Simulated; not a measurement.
# SnCl2 monolayer (1T): phonon inputs changed

Wanted: the effect of changed and faulty phonon settings on SnCl2 monolayer (1T).

Program: an electronic-structure code. Level of theory: DFT LDA, scalar-relativistic, plane waves, PAW. Results are calculated unless marked as measured.

## Step 1: Set-up

The cell holds 3 atoms: 1 Sn and 2 Cl. Its edges and angles: a = 4.136 Å, b = 4.136 Å, c = 29.200 Å, α = 90.0°, β = 90.0°, γ = 120.0°. Vacuum lies along c.

## Step 2: Linear response at the zone centre

The cell comes from relaxations at this level that are not shown. The zone centre comes first: it holds the modes that light can see, as far as symmetry allows. The response to a homogeneous field gives the Born charges and the dielectric tensor, and its change with displacement the Raman tensors.

Contents of input.yaml:

```yaml
crystal:
  lattice:
    - [4.1358248817, 0.0, 0.0]
    - [-2.0679124409, 3.5817294132, 0.0]
    - [0.0, 0.0, 29.2]
  atoms:
    - { symbol: Sn, position: [0.0, 0.0, 0.3424657534] }
    - { symbol: Cl, position: [0.3333333333, 0.6666666667, 0.3934246581] }
    - { symbol: Cl, position: [0.6666666667, 0.3333333333, 0.2915068488] }
  periodic: [true, true, false]
kpoints:
  mp_grid: { grid: [9, 9, 1] }
hamiltonian:
  xc: lda
scf:
  occupations: { method: fixed }
output:
  eigenvalues: true
phonons:
  method: dfpt
  dielectric: true
  raman: true
```

Command:

```
dft run input.yaml --threads 8 --pin off --max-ram 14336MiB --backend cpu --events-out ev --progress --plain --runs-dir out
```

Numbers of over 12 decimals in the logs are rounded to 6 here.

The program printed:

```text
Warning: phonons.dielectric: true without phonons.rigid_motions: the static dielectric tensor ε⁰ will be withheld (ε∞, Z* and the rows of modes are given); for a crystal or a slab, whose only rigid motions are the translations, set phonons.rigid_motions: translations
Warning: crystal.symmetry: narrowed to the stabiliser of the run's FFT grids — unitary ops 12 → 6. A phonons.method: dfpt run fills in the rows of the dynamical matrix that it does not solve by its symmetry operations, which is exact only for operations that map its FFT grids onto themselves: filled in by any other, the frequencies could depend on the order in which like atoms are typed, or, by more than the grids' own error, on where the crystal sits among the grids' points. Excluded: 6 operations. The run can therefore solve more perturbations, solve them on more k-points, or both, and cost more. [rest of the remark cut]
Engine: dft, x86_64-unknown-linux-gnu
Pseudopotentials: kind: paw
Pseudopotential: Sn, paw, valence charge 14, recommended cutoff 420 eV (normal), Sn.paw
Pseudopotential: Cl, paw, valence charge 7, recommended cutoff 420 eV (normal), Cl.paw
Functional definition: SPW92
  exchange = slater_x
  correlation = pw_c
Crystal: 3 atoms, lattice volume = 432.551 Å³
Basis set: ecut = 420 eV, 8305 PW (Γ), exchange–correlation on 60×60×400 points (8 copies of the dense FFT grid, shifted against one another)
Bands: 18, of which v1, the nominal top of the filled ones, is band 14 counted from 1 (13 counted from 0)
Symmetry: 12 space group operations
k-points: 25 of 81 (irreducible under 2 space group operations, time reversal used)
Non-local potential: Sn, projectors of the file, l = 0: 2, l = 1: 2, l = 2: 2, l = 3: 2
Non-local potential: Cl, projectors of the file, l = 0: 2, l = 1: 2, l = 2: 2
PAW form: soft (Blöchl's): semilocal exchange-correlation on the pseudo side does not see the compensation charge
PAW frozen core: Sn, regenerated for the run's functional, and the local potential with it (the file was generated under x = pbe(κ = 0.804, μ = 0.219515), c = pbe(β = 0.066725))
PAW frozen core: Cl, regenerated for the run's functional, and the local potential with it (the file was generated under x = pbe(κ = 0.804, μ = 0.219515), c = pbe(β = 0.066725))
PAW one-centre angular grid: Sn, 590 points (default); XC on 64 Gauss nodes
PAW one-centre angular grid: Cl, 110 points (default); XC on 64 Gauss nodes
Initial density: superposition of atomic densities (neutral atoms: chi_scale 0, normalization atom), corrected by the library's trained network
Initial wavefunctions: pseudopotential atomic-orbital guess
Functional: x = slater, c = lda
SCF iter   1: F=—  HF=-7970.285984 eV  |F-HF|=—  |Δ(HF+E_count)|=         —  Δρ=2.81e-3  dr2=4.45e-2  ethr=1.77e-3  ⟨swp⟩=6.1  Hψ=2520  notcnv=0  defer=40
preconditioner: auto → none  [insulator: Δε(μ)=2.010 eV  Ē_g=10.170 eV  n_scr=16 (ndim 8)  ℏωp=7.6 eV  f_vac=0.779  ε∞_Penn≈1.6]
SCF iter   2: F=—  HF=-7970.273503 eV  |F-HF|=—  |Δ(HF+E_count)|=   1.25e-2  Δρ=1.41e-3  dr2=8.63e-3  ethr=1.59e-4  ⟨swp⟩=3.9  Hψ=1104  notcnv=0  defer=49
SCF iter   3: F=—  HF=-7970.271120 eV  |F-HF|=—  |Δ(HF+E_count)|=   2.38e-3  Δρ=5.85e-4  dr2=1.02e-3  ethr=3.08e-5  ⟨swp⟩=3.7  Hψ=918  notcnv=0  defer=49
SCF iter   4: F=—  HF=-7970.270917 eV  |F-HF|=—  |Δ(HF+E_count)|=   2.03e-4  Δρ=1.85e-4  dr2=1.10e-4  ethr=3.63e-6  ⟨swp⟩=3.0  Hψ=881  notcnv=0  defer=48
SCF iter   5: F=—  HF=-7970.270906 eV  |F-HF|=—  |Δ(HF+E_count)|=   1.18e-5  Δρ=4.44e-5  dr2=3.89e-6  ethr=3.92e-7  ⟨swp⟩=2.8  Hψ=841  notcnv=0  defer=48
SCF iter   6: F=—  HF=-7970.270916 eV  |F-HF|=—  |Δ(HF+E_count)|=   1.08e-5  Δρ=7.65e-6  dr2=1.98e-7  ethr=1.39e-8  ⟨swp⟩=2.7  Hψ=945  notcnv=0  defer=46
SCF iter   7: F=—  HF=-7970.270892 eV  |F-HF|=—  |Δ(HF+E_count)|=   2.44e-5  Δρ=2.49e-6  dr2=2.50e-8  ethr=7.06e-10  ⟨swp⟩=2.4  Hψ=869  notcnv=0  defer=43
SCF iter   8: F=—  HF=-7970.270892 eV  |F-HF|=—  |Δ(HF+E_count)|=   7.14e-8  Δρ=2.65e-7  dr2=3.92e-10  ethr=8.91e-11  ⟨swp⟩=2.7  Hψ=909  notcnv=0  defer=41
SCF iter   9: F=-7970.270892 eV  HF=-7970.270892 eV  |F-HF|=4.09e-11  |Δ(HF+E_count)|=   1.13e-9  Δρ=3.29e-8  dr2=5.17e-12  ethr=1.00e-12  ⟨swp⟩=23.7  Hψ=4888  notcnv=0
SCF 1 converged in 9 iterations: F = -7970.270892 eV  dr2 = 5.17e-12
  greatest PAW one-centre occupation: 0.994 electrons in one spin orbital (limit 2), on the Sn atom at site 0 (counted from 0), in its partial waves of l = 2
NSCF: frozen V_eff on 2 k-points
DFPT response loops at Γ: preconditioner auto → none (the input reference at scf.mixing.eps_inf says where Resta's filter doesn't serve); β = 0.50; Broyden in place of MSR1
── the response to a field inside a basis, on 14×14×2 k-points: an SCF that follows is theirs, and a resumed run solves both again ──
Bands: 15, of which v1, the nominal top of the filled ones, is band 14 counted from 1 (13 counted from 0)
k-points: 105 of 392 (irreducible under 2 space group operations, time reversal used)
Initial density: handed on by an earlier stage of this run
Initial wavefunctions: pseudopotential atomic-orbital guess (no wavefunctions were taken with the density)
Eigensolver: Dense (105 Hₖ)
SCF iter   1: F=—  HF=-7970.267255 eV  |F-HF|=—  |Δ(HF+E_count)|=         —  Δρ=4.39e-5  dr2=1.65e-6  ethr=1.00e-1
preconditioner: auto → none  [insulator: Δε(μ)=2.140 eV  Ē_g=8.748 eV  n_scr=16 (ndim 8)  ℏωp=7.6 eV  f_vac=0.779  ε∞_Penn≈1.7]
SCF iter   2: F=—  HF=-7970.267256 eV  |F-HF|=—  |Δ(HF+E_count)|=   6.31e-7  Δρ=2.14e-5  dr2=4.10e-7  ethr=5.89e-9
SCF iter   3: F=—  HF=-7970.267256 eV  |F-HF|=—  |Δ(HF+E_count)|=   2.84e-7  Δρ=4.13e-6  dr2=1.70e-7  ethr=1.46e-9
SCF iter   4: F=—  HF=-7970.267256 eV  |F-HF|=—  |Δ(HF+E_count)|=   4.91e-8  Δρ=3.96e-7  dr2=5.06e-10  ethr=6.08e-10
SCF iter   5: F=-7970.267256 eV  HF=-7970.267256 eV  |F-HF|=1.73e-11  |Δ(HF+E_count)|=  2.18e-11  Δρ=1.14e-7  dr2=5.19e-11  ethr=1.81e-12
SCF 1 converged in 5 iterations: F = -7970.267256 eV  dr2 = 5.19e-11
DFPT response loops at Γ: mixed as the last ones told, above
DFPT response loops at Γ: mixed as the last ones told, above
SCF converged after 9 iterations
Free energy (F): -7970.270892 eV
Harris-Foulkes:  -7970.270892 eV  (|F-HF|=4.09e-11)
Internal energy: -7970.270892 eV  (E = F + TS)
E sigma→0 (E₀):  -7970.270892 eV
Fermi energy:    -6.711073 eV
--- Per-component energies (eV) ---
  E_band       = -490.688682
  E_kinetic    = 506.871518
  E_local      = -30042.790219  (includes V_loc(G=0)·N_el)
  E_nonlocal   = 31.634669
  E_hartree    = 14848.153368
  E_xc         = -591.186850
  E_vxc        = -341.329115  (∫ρ·V_xc dr)
  E_paw        = -5239.112813  (= ΣΔE_a)
  E_vpaw       = -341.382446  (= ΣTr[D̂ρ^β])
  E_aug_tail   = 0.000201  (compensation charges beyond the density's cutoff)
  E_ewald      = 12515.353352
  E_core_change = 0.805882  (= ΣΔE_core)
  E_smearing   = -0.000000  (= −TS)
  E_closure    = -0.000000  (closes the sum)
  Σ components = -7970.270892   (vs F -7970.270892, Δ=0.00e0)
--- Band table (eV; the first three rows and the last of 25) ---
  k-point 0: bands = [... 10 lower, -8.9254, -8.9254, -8.7814, -7.5433, -4.6120, -2.7187, -2.7187, -0.5107]
  k-point 1: bands = [... 10 lower, -9.0545, -8.8418, -8.7682, -7.3000, -4.2793, -2.9040, -2.5935, -0.2998]
  k-point 2: bands = [... 10 lower, -9.3357, -8.8097, -8.7584, -7.0273, -3.7965, -2.8148, -2.3136, -0.0204]
  k-point 24: bands = [... 10 lower, -9.5612, -9.0142, -8.6986, -6.8311, -2.8242, -2.7413, -1.9486, 0.4082]
--- Phonons (Γ-DFPT): 6 representative perturbations + reference, on 25 of 81 k-points (Σ response iterations 32) ---
  ASR residual: 5.550e-5 → 0.000e0 eV/Å²; symmetrization residual: 6.013e-5 eV/Å²
  The last average, over the group as it would stand without the narrowing to the FFT grids, took up to 1.202e-5 eV/Å² of the zone centre's force constants
  ASR residual per site (eV/Å²): 5.55e-5 2.69e-5 2.87e-5
  Γ frequencies (cm⁻¹): 0.00 0.00 0.00 70.86 70.86 152.99 152.99 176.92 211.89
  ε∞ (high-frequency dielectric tensor):
        1.799455     0.000000     0.000000
        0.000000     1.799455     0.000000
       -0.000000     0.000000     1.142368
  α∞ (the layer's polarisability for a field applied outside it; Å, Gaussian; ε∞ is over the cell's 29.200 Å):
        1.857663     0.000000     0.000000
        0.000000     1.857663     0.000000
       -0.000000     0.000000     0.330814
  ε⁰ (static dielectric tensor): not given — the deck does not say what the cell's rigid motions are, and on a molecule in a box or a wire the rigid rotations would enter the sum over the modes at Γ. For a crystal or a slab, whose only rigid motions are the translations, set phonons.rigid_motions: translations.
  Born effective charges Z* (e; rows j = field, columns β = displacement):
    site 0:
         4.20694    0.00000    0.00000
         0.00000    4.20694    0.00000
         0.00000    0.00000    0.48500
    site 1:
        -2.10347   -0.00000   -0.00000
        -0.00000   -2.10347   -0.00000
        -0.00000   -0.00000   -0.24250
    site 2:
        -2.10347   -0.00000   -0.00000
        -0.00000   -2.10347   -0.00000
        -0.00000   -0.00000   -0.24250
  Z* charge neutrality: 1.043e-3 e pre-enforcement
  solved inside a basis spanned on kpoints, on 14×14×2 k-points: ε∞ is read to err by 4.2e-3, Z* by 1.9e-2 e (field_mesh: kpoints solves on kpoints); Z* is corrected for what the basis lacks
  Raman tensors (in the event stream and the table raman_tensors.tsv): an entry may err by 1.9e-2 Å², one of the second-order susceptibility by 8.7e-20 pm/V (basis, points and sum rule); their sum over the sites missed zero by 5.921e-16 Å² ahead of its enforcement
  optical modes at Γ without the LO–TO term, one row a degenerate level:
      ω (cm⁻¹)  modes    IR ((D/Å)²/amu)  static Raman (Å⁴/amu)  depolarisation
         70.86      2            18.3972                 0.0000               —
        152.99      2             0.0000                18.9490           0.750
        176.92      1             0.0000                 2.0514           0.001
        211.89      1             0.1223                 0.0000               —
```

Elapsed: 2.3 min, on 8 threads of Intel Xeon 6975P-C (Granite Rapids), shared host; peak memory 3.6 GiB.

In the SCF lines HF is the Harris–Foulkes energy and dr2 the Hartree energy of the density residual, in eV; the loop may stop once dr2 is under the threshold and the program's other checks hold. Hψ counts applications of the Hamiltonian.

Numbers from this step:

- gap on the k-mesh: 2.099 eV
- sum-rule residual before enforcement: 5.55e-5 eV/Å²
- miss of the charge sum rule: 0.001043 e
- estimated error of the dielectric tensor: 0.004195
- estimated error of the Born charges: 0.01917 e
- point group: -3m
- area per atom: 4.938 Å²
- highest optical mode at the zone centre (no LO-TO term): 211.9 cm⁻¹
- lowest optical zone-centre mode: 70.86 cm⁻¹
- largest Born charge (third of the trace): 2.966 e

Without the LO-TO term. Patterns of degenerate modes are one choice out of their space. The modes at Γ (shares of kinetic energy by element, %):

```csv
mode,frequency (cm⁻¹),symmetry,Sn %,Cl %
1,0.0,acoustic,63,37
2,0.0,acoustic,63,37
3,0.0,acoustic,63,37
4,70.9,Eu,37,63
5,70.9,Eu,37,63
6,153.0,Eg,0,100
7,153.0,Eg,0,100
8,176.9,A1g,0,100
9,211.9,A2u,37,63
```

Displacements in mode 5 (70.9 cm⁻¹), the largest set to 1:
```
Sn1  0.60  0.00  0.00
Cl2 -1.00  0.00  0.00
Cl3 -1.00  0.00  0.00
```

Displacements in mode 9 (211.9 cm⁻¹), the largest set to 1:
```
Sn1  0.00  0.00  0.60
Cl2  0.00  0.00 -1.00
Cl3  0.00  0.00 -1.00
```

Before it was imposed, the acoustic sum rule was missed by 5.5e-5 eV/Å² and the charge sum rule by 0.0010 e. Small misses are needed for a sound result but don't prove that mesh and cutoff are converged. The lowest optical mode is real, 70.9 cm⁻¹.

## Step 3: Phonons on a q mesh

Stability and thermal properties need the whole zone. Linear response on a 3×3×1 q mesh gives force constants as far as a supercell of that size would, and the tensors from the zone-centre run are typed in so that the long-range dipole term is interpolated apart.

input.yaml, the sections that differ from step 2:

```yaml
phonons:
  method: dfpt
  qmesh: [3, 3, 1]
  temperatures: { t_max: 1000, t_step: 50 }
  qpath:
    path:
      - [0.0, 0.0, 0.0]
      - [0.5, 0.0, 0.0]
      - [0.33333333, 0.33333333, 0.0]
      - [0.0, 0.0, 0.0]
    npoints: 10
  isolated: true
  non_analytic_term:
    high_frequency_dielectric_tensor: [[1.7995, 0.0, 0.0], [0.0, 1.7995, 0.0], [0.0, 0.0, 1.1424]]
    born_effective_charges:
      - { species: Sn, tensor: [[4.2069, 0.0, 0.0], [0.0, 4.2069, 0.0], [0.0, 0.0, 0.485]] }
      - { species: Cl, tensor: [[-2.1035, 0.0, 0.0], [0.0, -2.1035, 0.0], [0.0, 0.0, -0.2425]] }
      - { species: Cl, tensor: [[-2.1035, 0.0, 0.0], [0.0, -2.1035, 0.0], [0.0, 0.0, -0.2425]] }
    source: "zone-centre run at this cell"
# crystal, kpoints, hamiltonian, scf, output: as in step 2
```

The program printed:

```text
Warning: phonons: the dynamical matrix that this run interpolates holds no multipole term above the dipole-dipole one, and a site of this crystal is no centre of inversion, so its interpolated transverse optical and acoustic branches and sound speeds can stay off near Gamma, and the density of states and the thermodynamics with them. What a run solves at a wave vector of phonons.qpoints, Gamma apart, where the deck admits one, is free of this, and under fd what a larger phonons.supercell samples
[...]
Crystal: 3 atoms, lattice volume = 432.551 Å³
Basis set: ecut = 420 eV, 8305 PW (Γ), exchange–correlation on 60×60×400 points (8 copies of the dense FFT grid, shifted against one another)
Bands: 18, of which v1, the nominal top of the filled ones, is band 14 counted from 1 (13 counted from 0)
Symmetry: 12 space group operations
k-points: 12 of 81 (irreducible under 6 space group operations, time reversal used)
[...]
SCF iter   1: F=—  HF=-7970.286213 eV  |F-HF|=—  |Δ(HF+E_count)|=         —  Δρ=2.82e-3  dr2=4.49e-2  ethr=1.77e-3  ⟨swp⟩=6.2  Hψ=1224  notcnv=0  defer=19
[...]
SCF iter   9: F=-7970.270892 eV  HF=-7970.270892 eV  |F-HF|=2.46e-11  |Δ(HF+E_count)|=   1.25e-9  Δρ=4.61e-8  dr2=8.13e-12  ethr=1.00e-12  ⟨swp⟩=21.4  Hψ=2454  notcnv=0
SCF 1 converged in 9 iterations: F = -7970.270892 eV  dr2 = 8.13e-12
[...]
NSCF: frozen V_eff on 12 k-points
[...]
DFPT response loops at q = (0, 0, 0) (fractional): preconditioner auto → none (the input reference at scf.mixing.eps_inf says where Resta's filter doesn't serve); β = 0.50; Broyden in place of MSR1
[...]
SCF converged after 9 iterations
Free energy (F): -7970.270892 eV
[...]
Internal energy: -7970.270892 eV  (E = F + TS)
E sigma→0 (E₀):  -7970.270892 eV
Fermi energy:    -6.711076 eV
[...]
--- Band table (eV; the first three rows and the last of 12) ---
  k-point 0: bands = [... 10 lower, -8.9254, -8.9254, -8.7814, -7.5433, -4.6120, -2.7187, -2.7187, -0.5107]
  k-point 1: bands = [... 10 lower, -9.0545, -8.8418, -8.7682, -7.3000, -4.2793, -2.9040, -2.5935, -0.2998]
  k-point 2: bands = [... 10 lower, -9.3357, -8.8097, -8.7584, -7.0273, -3.7965, -2.8148, -2.3136, -0.0204]
  k-point 11: bands = [... 10 lower, -10.0588, -8.8324, -8.8324, -6.7111, -2.3762, -2.3762, -2.0061, 0.9957]
--- Phonons (Γ-DFPT): 6 representative perturbations + reference (Σ response iterations 28) ---
  ASR residual: 1.514e-4 → 0.000e0 eV/Å²; symmetrization residual: 2.827e-5 eV/Å²
[...]
ASR residual per site (eV/Å²): 6.53e-5 1.51e-4 1.40e-4
  Γ frequencies (cm⁻¹): 0.00 0.00 0.00 70.86 70.86 152.99 152.99 176.92 211.89
--- Phonons (arbitrary-q DFPT): 3 irreducible q on the 3×3×1 mesh ---
  q = [0.0000, 0.0000, 0.0000] (star 1, of the zone-centre solve; hermiticity 7.72e-6, symmetrization 7.39e-11, taken by the last average 1.48e-6): -0.00 0.00 0.00 70.86 70.86 152.99 152.99 176.92 211.89
  q = [0.0000, 0.3333, 0.0000] (star 6, 9 solved perturbations on 45 of 81 k-point pairs; hermiticity 4.08e-6, symmetrization 1.17e-9, taken by the last average 1.30e-6): -37.25 32.68 47.48 67.30 80.04 143.00 164.80 177.81 203.33
  q = [0.3333, 0.3333, 0.0000] (star 2, 6 solved perturbations in 192 linear systems a pass and spin channel, the states on 45 of 81 k-point pairs; hermiticity 6.07e-6, symmetrization 1.81e-6, taken by the last average 1.94e-6): -74.30 58.85 72.27 72.27 108.55 108.55 163.29 163.29 189.24
  sum rule: each row above includes the acoustic sum rule's correction from the zone centre's row sums; it moved no ω² by more than (1.08 cm⁻¹)²
  mesh force constants: q→R imaginary residual 1.66e-16; ASR residual 1.514e-4 → 0.000e0 eV/Å²; symmetrization residual 3.553e-15 eV/Å²
  interpolated dispersion: 31 rows × 9 modes
  density of states and harmonic sums: on the 18×18×1 q-mesh, interpolated from the force constants of a 3×3×1 supercell (with the dipole–dipole term of supplied tensors)
  largest difference from the sums on the solved wave vectors: F 1.25e-1 eV, S 1.63e-4 and C_V 3.69e-5 eV/K
  zero-point energy: 0.058295 eV/cell   skipped modes (ω ≤ 0): 31, of them read as no rigid motion or as one in doubt: 28 (7.840e-1 modes/cell left out, lowest -85.65 cm⁻¹)   left out of the sums: 8.81e-2 of the cell's modes: C_V's classical limit lies that fraction below 3 k_B per atom; for a crystal, a wire or a layer, F and S can be off by more, and a phonons.interpolated_qmesh denser along its periods is the remedy for the sampling
```

Elapsed: 52 s, on 8 threads; peak memory 1.7 GiB; 6.3 min of CPU time.

Numbers from this step:

* sum-rule residual before enforcement: 1.51e-4 eV/Å²
* lowest frequency on the path: -85.65 cm⁻¹
* highest frequency on the path or at a solved wavevector: 211.9 cm⁻¹
* lowest mode on the q mesh (acoustic modes at Γ apart): -74.3 cm⁻¹

Frequencies (cm⁻¹) solved at each irreducible wavevector; negative means imaginary. Frequencies by wavevector, by row:

```csv
q in reciprocal lattice units,star,mode 1,mode 2,mode 3,mode 4,mode 5,mode 6,mode 7,mode 8,mode 9
0 0 0,1,0,0,0,70.9,70.9,153,153,176.9,211.9
0 0.3333 0,6,-37.2,32.7,47.5,67.3,80,143,164.8,177.8,203.3
0.3333 0.3333 0,2,-74.3,58.9,72.3,72.3,108.5,108.5,163.3,163.3,189.2
```

Symmetry leaves 3 wavevectors to solve. The lowest mode among them, the acoustic zeros apart, lies at q = (0.333, 0.333, 0) and is imaginary, 74.3i cm⁻¹, so the energy falls along it. Between them the interpolated path dips to 86i cm⁻¹.

## Step 4: Test: Anderson mixing at beta 1.5

The change under test: Anderson mixing at beta 1.5. Strong mixing can keep the SCF from settling. Against the base run the input also has no typed dielectric and Born tensors, no q mesh and a cap on SCF iterations.

input.yaml, the sections that differ from step 3:

```yaml
scf:
  occupations: { method: fixed }
  max_iter: 50
  mixing: { algorithm: anderson, beta: 1.5, ndim: 1, preconditioner: none }
phonons:
  method: dfpt
# crystal, kpoints, hamiltonian, output: as in step 3
```

The program printed:

```text
Error: invalid value for `scf.mixing.beta`: must be finite and in (0, 1]; got 1.5
```

It took 0.02 s on 8 threads; peak memory 0.04 GiB.

The input was rejected at the start.

The program's message: “Error: invalid value for `scf.mixing.beta`: must be finite and in (0, 1]; got 1.5”

The fault put into the input: mixing far too strong.

[end of part 1 of 2]

[Logs are printed without paths, hosts, clocks, repeated set-up lines and the standing remarks that a program may print on its own settings, such as how far it seeks lower states.]

[Hosts, paths, dates, database ids (printed as entryN), source tags and the programs' standing remarks are cut or masked in the printed files.]
